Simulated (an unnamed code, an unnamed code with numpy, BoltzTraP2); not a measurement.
**What limits the mobility in KLuO2 (invented, CuAu-ordered zincblende type)**

Estimate the carrier mobilities of KLuO2 (invented, CuAu-ordered zincblende type) from masses, dielectric constants, phonons and deformation potentials. The cell was relaxed beforehand at this level; its volume lies 29.4 % under that of the starting entry.

Calculated with the unnamed code; DFT LDA, scalar-relativistic, plane waves, PAW.

Report form: the programs' logs are mostly left out.

**1. Set-up**

Symmetry: P-4m2, No. 115, tetragonal system. The conventional cell has a = 3.486 Å, b = 3.486 Å, c = 6.002 Å, α = 90.00°, β = 90.00°, γ = 90.00°. Nearest to K lie 4 O at 2.56 Å. Nearest to Lu lie 4 O at 2.07 Å. Nearest to O lie 2 Lu at 2.07 Å and 2 K at 2.56 Å. Farther neighbours and most contacts between anions are not listed.

**2. Tight relaxation**

The runs that follow take small differences, which need a base closer to rest than an ordinary relaxation gives.

input.yaml reads:

```yaml
crystal:
  lattice:
    - [3.4857431978, 0.0, 0.0]
    - [0.0, 3.4857431978, 0.0]
    - [0.0, 0.0, 6.0019001934]
  atoms:
    - { symbol: K, position: [0.0, 0.0, 0.0] }
    - { symbol: Lu, position: [0.5, 0.5, 0.5] }
    - { symbol: O, position: [0.0, 0.5, 0.3124641532] }
    - { symbol: O, position: [0.5, 0.0, 0.6875358468] }
kpoints:
  mp_grid: { grid: [8, 8, 4] }
hamiltonian:
  xc: lda
scf:
  occupations: { method: fixed }
output:
  forces: true
  stress: true
  eigenvalues: true
relax:
  adjacent_minimum: "off"
  f_tol: 0.001
  max_steps: 60
  cell: { stress_tol: 0.01 }
```

Started as:

```
$ dft run input.yaml --threads 2 --pin off --max-ram 5120MiB --backend cpu --events-out ev --progress --plain --runs-dir out
```

Elapsed: 19 s, on 2 threads of AMD EPYC 9R45, shared host; peak memory 0.43 GiB; 23 s of CPU time.

Little changed from the start: no atom moved by 0.005 Å and no cell edge by 0.1 %.

This step gave:

```yaml
free_energy: -17105.2496 eV
pressure: 8.33e-4 GPa
energy_per_atom: -4276.3124 eV
volume_per_atom: 18.24 Å³
vbm_k: -0.5, -0.5, 0
cbm_k: 0, 0, 0
gap_on_the_ground_state_mesh: 2.775 eV
direct_gap_on_the_ground_state_mesh: 2.781 eV
```

**3. Curvature at the band edges**

Central differences along 13 directions give the curvature at each extremum. Two step lengths are used, which the caption names.

input.yaml reads:

```yaml
crystal:
  lattice:
    - [3.4861215054, 0.0, 0.0]
    - [0.0, 3.4861215054, 0.0]
    - [0.0, 0.0, 6.0018474512]
  atoms:
    - { symbol: K, position: [0.0, 0.0, 0.0] }
    - { symbol: Lu, position: [0.5, 0.5, 0.5] }
    - { symbol: O, position: [0.0, 0.5, 0.3125161673] }
    - { symbol: O, position: [0.5, 0.0, 0.6874838327] }
kpoints:
  mp_grid: { grid: [8, 8, 4] }
hamiltonian:
  xc: lda
scf:
  occupations: { method: gaussian, width: 0.01 }
  n_extra_bands: 10
output:
  eigenvalues: true
  eigenstates:
    kpoints:
      - [0.0, 0.0, 0.0]
      - [0.004438668, 0.0, 0.0]
      - [0.0, 0.004438668, 0.0]
      - [0.0, 0.0, 0.00764179]
      - [0.003138612, 0.003138612, 0.0]
      - [0.003138612, -0.003138612, 0.0]
      - [0.003138612, 0.0, 0.005403561]
      - [0.003138612, 0.0, -0.005403561]
      [... 151 more points cut here ...]
checkpoint:
  read: start.run
  write: ck
  compress: false
  write_wavefunctions: false
  write_every: 100000
```

Elapsed: 12 s, on 2 threads; peak memory 0.5 GiB.

This step gave:

- gap: 2.775 eV
- least direct gap at the extrema: 2.781 eV

Principal masses from central differences at 0.008 and 0.03 1/Å; none where several bands meet, where no mass tensor could be fitted or where the gap at the point is too small for a parabola. Band extrema:

| band | point | k1 | k2 | k3 | valleys in the zone | degeneracy | E - E_VBM (eV) | direct gap there (eV) | m1 (m_e) | m2 (m_e) | m3 (m_e) | DOS mass of one valley (m_e) | conductivity mass (m_e) | non-parabolicity (1/eV) |
| --- | --- | --- | --- | --- | --- | --- | --- | --- | --- | --- | --- | --- | --- | --- |
| conduction | Γ | 0 | 0 | 0 | 1 | 1 | 2.775 | 2.781 | 0.427 | 0.427 | 0.525 | 0.457 | 0.455 | - |
| valence | M | -0.5 | -0.5 | 0 | 1 | 1 | 0 | 4.748 | 1.36 | 5.68 | 5.68 | 3.53 | 2.76 | - |
| valence | Γ | 0 | 0 | 0 | 1 | 2 | -0.006 | 2.781 | - | - | - | - | - | - |

The refined gap is 2.775 eV, within a few meV of the value on the ground-state mesh. Spin–orbit coupling is left out, and with these heavy atoms it can move the edges and change the masses.

**4. Deformation potentials**

Levels of different cells share no zero. Differences between bands need none; single edges are taken against the potential at the nuclei and a deep semicore band.

This step: DFT LDA, scalar-relativistic, plane waves, PAW (unnamed code with numpy post-processing).

This step gave:

| Quantity | Value |
| --- | --- |
| modulus for uniform scaling (Voigt) | 69.1 GPa |
| conduction volume potential | -1.569 eV, from the deepest semicore band |
| valence volume potential | 1.577 eV, from the deepest semicore band |
| longitudinal constants | 120.9, 120.9, 114.7 GPa, along x, y and z of the run's Cartesian frame, ions relaxed |
| effective acoustic potentials | 1.62, 1.83 eV, electrons and holes, as the scattering model takes them: the volume part, with a shear part where a uniaxial potential or b and d were obtained; below cubic symmetry the r.m.s. over the strain directions that were run, each counted once |
| bulk modulus | 68.7 GPa |
| volume deformation potential of the gap | -3.145 eV, dE_gap/dlnV |
| pressure coefficient of the gap | 48.7 meV/GPa |

Central differences at +-0.005; hydro per unit volume strain; mean over a degenerate set; potential at the nuclei: smooth potential under a Gaussian of 0.2 Å, mean over atoms; neither reference gives absolute potentials. Deformation, by row:

| strain | band | point | kx (Å⁻¹) | ky (Å⁻¹) | kz (Å⁻¹) | dE/d(strain), from the electrostatic potential at the nuclei (eV) | the same from the deepest semicore band (eV) | lowest branch less the mean (eV) | highest branch less the mean (eV) |
| --- | --- | --- | --- | --- | --- | --- | --- | --- | --- |
| hydro | conduction | Γ | 0 | 0 | 0 | -1.735 | -1.569 | - | - |
| hydro | valence | M | -0.901 | -0.901 | 0 | 1.41 | 1.577 | - | - |
| xx | conduction | Γ | 0 | 0 | 0 | -2.379 | -1.478 | - | - |
| xx | valence | M | -0.901 | -0.901 | 0 | 1.657 | 2.559 | - | - |
| zz | conduction | Γ | 0 | 0 | 0 | -0.44 | -1.745 | - | - |
| zz | valence | M | -0.901 | -0.901 | 0 | 0.888 | -0.416 | - | - |

One per cent more volume, by uniform scaling, moves the gap of 2.78 eV by -31 meV.

**5. Linear response at Γ**

Polar scattering is set by the two dielectric constants and the longitudinal optical modes, which linear response at the zone centre gives.

This step: DFT LDA, scalar-relativistic, plane waves, PAW (unnamed code).

input.yaml, the sections that differ from step 3:

```yaml
scf:
  occupations: { method: fixed }
output:
  eigenvalues: true
phonons:
  method: dfpt
  dielectric: true
  rigid_motions: translations
# crystal, kpoints, hamiltonian: as in step 3
# checkpoint: removed
```

Run time: 1.8 min. Hardware: 2 threads; peak memory 1.4 GiB.

Numbers from this step:

| Quantity | Value |
| --- | --- |
| point group | -42m |

ε∞:

```
3.38 0.00 0.00
0.00 3.38 0.00
0.00 0.00 2.92
```

ε₀ (ions relaxed, fixed cell):

```
6.44 0.00 0.00
0.00 6.44 0.00
0.00 0.00 4.94
```

Born charge (rows field, columns displacement) (e), principal values of the symmetric part by kind of site:

| atom | atoms with these values | low | middle | high | mean |
| --- | --- | --- | --- | --- | --- |
| K1 | 1 | 0.99 | 0.99 | 1.55 | 1.18 |
| Lu2 | 1 | 1.75 | 3.25 | 3.25 | 2.75 |
| O3 | 2 | -2.95 | -1.65 | -1.29 | -1.96 |

In full for K1:

```
0.99 0.00 0.00
0.00 0.99 0.00
0.00 0.00 1.55
```

Transverse modes. Lines of the infrared spectrum (strongest = 100):

| position (cm⁻¹) | label | IR intensity ((D/A)^2/amu), degenerate modes summed, relative |
| --- | --- | --- |
| 98 | E | 0.5 |
| 212 | B2 | 4.3 |
| 242 | E | 14 |
| 457 | B2 | 29 |
| 487 | E | 100 |
| 503 | A1 | 0.0 |

No LO-TO term; unit eigenvectors of the mass-weighted matrix. The modes at Γ (shares of kinetic energy by element, %):

| mode | frequency (cm⁻¹) | symmetry | K % | Lu % | O % |
| --- | --- | --- | --- | --- | --- |
| 1 | 0.0 | - | 16 | 71 | 13 |
| 2 | 0.0 | - | 16 | 71 | 13 |
| 3 | 0.0 | - | 16 | 71 | 13 |
| 4 | 97.7 | E | 70 | 19 | 11 |
| 5 | 97.7 | E | 70 | 19 | 11 |
| 6 | 212.5 | B2 | 84 | 15 | 1 |
| 7 | 241.6 | E | 14 | 1 | 86 |
| 8 | 241.6 | E | 14 | 1 | 86 |
| 9 | 457.2 | B2 | 0 | 14 | 86 |
| 10 | 487.3 | E | 0 | 10 | 90 |
| 11 | 487.3 | E | 0 | 10 | 90 |
| 12 | 502.8 | A1 | 0 | 0 | 100 |

Displacements in mode 4 (97.7 cm⁻¹), the largest set to 1:
```
K1  -0.26  1.00  0.00
Lu2  0.06 -0.24  0.00
O3   0.08  0.53  0.00
O4  -0.14 -0.30  0.00
```

Displacements in mode 8 (241.6 cm⁻¹), the largest set to 1:
```
K1   0.03 -0.26  0.00
Lu2  0.00 -0.02  0.00
O3   0.01  1.00  0.00
O4  -0.10 -0.11  0.00
```

The ions raise the dielectric constant from 3.23 to 5.94, as means over the axes. At Γ itself the modes leave out the LO-TO term; with it the longitudinal polar modes lie above their transverse partners.

**6. Polaron and mobility models**

The masses and dielectric data now enter closed formulas: Feynman's polaron for polar coupling, and, with the potentials and the stiffness, relaxation times for acoustic, polar and impurity scattering.

This step: DFT LDA, scalar-relativistic, plane waves, PAW (unnamed code with numpy post-processing).

Parabolic valleys; elastic rates added, polar scattering with in-scattering (Rode's ladder). Electrons at 300 K, model:

| n = N_ionised (cm^-3) | mobility (cm²/Vs) | \|S\| (uV/K) | conductivity (S/cm) | power factor (uW/cm K²) |
| --- | --- | --- | --- | --- |
| 1.00e15 | 163 | 937 | 0.0261 | 0.0229 |
| 1.00e16 | 157 | 740 | 0.251 | 0.137 |
| 1.00e17 | 129 | 549 | 2.07 | 0.624 |
| 1.00e18 | 79.9 | 363 | 12.8 | 1.68 |
| 1.00e19 | 48.6 | 180 | 77.8 | 2.52 |
| 1.00e20 | 34.8 | 63 | 557 | 2.18 |

Isotropic Froehlich model, one effective LO mode; binding, v, w, mass and radius near 0 K, while the mobility takes v and w at 300 K. Polarons, by row:

| carrier | Froehlich alpha | alpha hw (meV) | Feynman binding energy (meV) | v | w | model mass v²/w² (band masses) | radius (Å) | Hellwarth mobility at 300 K (cm²/Vs) |
| --- | --- | --- | --- | --- | --- | --- | --- | --- |
| electron | 1.37 | 90.8 | 92.9 | 3.11 | 2.76 | 1.26 | 24.1 | 58.4 |
| hole | 3.82 | 252 | 269 | 3.58 | 2.35 | 2.33 | 4.9 | 1.8 |

300 K, model. Mobility, electron, mobility against carriers:

| carriers (cm^-3) | mobility, electron, mobility (cm²/Vs) |
| --- | --- |
| 1.0e15 | 163 |
| 1.0e16 | 157 |
| 1.0e17 | 129 |
| 1.0e18 | 79.9 |
| 1.0e19 | 48.6 |
| 1.0e20 | 34.8 |

Models at n = N_ionised = 1e16 cm^-3; no intervalley or optical deformation scattering. The electron mobility by temperature; values in cm²/Vs:

| temperature (K) | Hellwarth polaron | acoustic | polar optical | impurity | total |
| --- | --- | --- | --- | --- | --- |
| 100 | 4040 | 1.0e5 | 35000 | 3470 | 2760 |
| 150 | 448 | 55700 | 2710 | 5480 | 1460 |
| 200 | 158 | 36200 | 706 | 7670 | 572 |
| 300 | 58.4 | 19700 | 166 | 12500 | 157 |
| 400 | 36.3 | 12800 | 76.7 | 17800 | 74.6 |
| 500 | 27.4 | 9150 | 48.1 | 23500 | 47.3 |
| 700 | 19.8 | 5530 | 28.8 | 35900 | 28.5 |

Models at n = N_ionised = 1e16 cm^-3; no intervalley or optical deformation scattering. Hole mobility, Hellwarth polaron against temperature:

| temperature (K) | hole mobility, Hellwarth polaron (cm²/Vs) |
| --- | --- |
| 100 | 127 |
| 150 | 14 |
| 200 | 4.9 |
| 300 | 1.8 |
| 400 | 1.14 |
| 500 | 0.885 |
| 700 | 0.682 |

Formulas: α = (e²/4πε₀ħ)(1/ε∞ − 1/ε₀)√(m/2ħω) with the density-of-states mass of one valley; Feynman's variational v and w at temperature (Ōsaka), with Hellwarth's mobility on the conductivity mass; acoustic rate ∝ D² kT g(E)/C; Brooks–Herring impurities; elastic rates added at each energy, and the polar term solved with its in-scattering on Rode's ladder of energies E ± ħω; hydrogenic level 13.6 eV · m/ε₀² on the conductivity mass. The relaxation-time rows were computed again from the same inputs, since a first pass had left out the in-scattering and read low.

The models took:

| Item | Value |
| --- | --- |
| masses from | DFT LDA, scalar-relativistic, plane waves, PAW  |
| coupling from | DFT LDA, scalar-relativistic, plane waves, PAW  |
| ε∞ | 3.226  |
| ε static | 5.938  |
| LO energy | 66.07 meV, effective (Hellwarth-Biaggio B) |
| longitudinal modulus | 118.9 GPa |
| potential reference | deepest semicore band  |
| electron DOS mass | 0.457 m_e, one valley and band |
| electron conductivity mass | 0.455 m_e |
| electron valleys or bands | 1  |
| electron deformation potential | 1.62 eV (0.5 at least) |
| hole DOS mass | 3.53 m_e, one valley and band |
| hole conductivity mass | 2.76 m_e |
| hole valleys or bands | 1  |

**7. Outcome**

```yaml
electron_polaron: α = 1.37, binding 92.9 meV, Hellwarth mobility (polar modes) 58.4 cm²/Vs at 300 K
hole_polaron: α = 3.82, binding 269 meV, Hellwarth mobility (polar modes) 1.8 cm²/Vs at 300 K
electron_mobility_model_300_k_1e17_cm_minus3: 129 cm²/Vs
```

The relaxation-time mobilities include in-scattering, computed again from the inputs after a first pass without it. Both carriers couple with intermediate strength, and form large polarons of raised mass. No relaxation-time mobility is given for the hole: its polar coupling is too strong for a scattering picture. The continuum model cannot tell whether a carrier traps itself on a few atoms, as holes do in many halides and oxides. Two models stand side by side: the polaron model dresses the carrier and counts polar modes alone, while the relaxation-time model keeps the bare mass and adds acoustic and impurity scattering, so their mobilities need not agree. Hellwarth's formula also reads low where kT is well under the phonon energy, by about 3kT/2ħω. For electrons at 300 K and 1e16 cm⁻³ the polar optical scattering limits the model's mobility. The masses differ strongly by direction, which one averaged mobility hides. These are closed-form models on parabolic, isotropic bands, good for trends. They leave out intervalley, optical deformation and piezoelectric scattering, so where polar coupling is weak the mobilities can be several times too high, for holes up to ten times. Semilocal functionals usually give gaps that are too small, and light masses that are too light along with them. Spin–orbit coupling is left out, which can shift and split bands of the heavier elements. The structure was built on a prototype and is not known to exist; its stability against other structures was not tested. Heavy hole masses rest on level differences of a few meV, which the changing plane-wave count disturbs at this cutoff; they can be off by a quarter. Below cubic symmetry pressure strains the axes unequally, so the pressure coefficient is built from the potentials along the axes and differs from −a/B.

[Launcher and loader lines and one remark on files are left out of these logs.]

[Logs are printed without paths, hosts, clocks, repeated set-up lines and the standing remarks that a program may print on its own settings, such as how far it seeks lower states.]

[Hosts, paths, dates, database ids (printed as entryN), source tags and the programs' standing remarks are cut or masked in the printed files.]
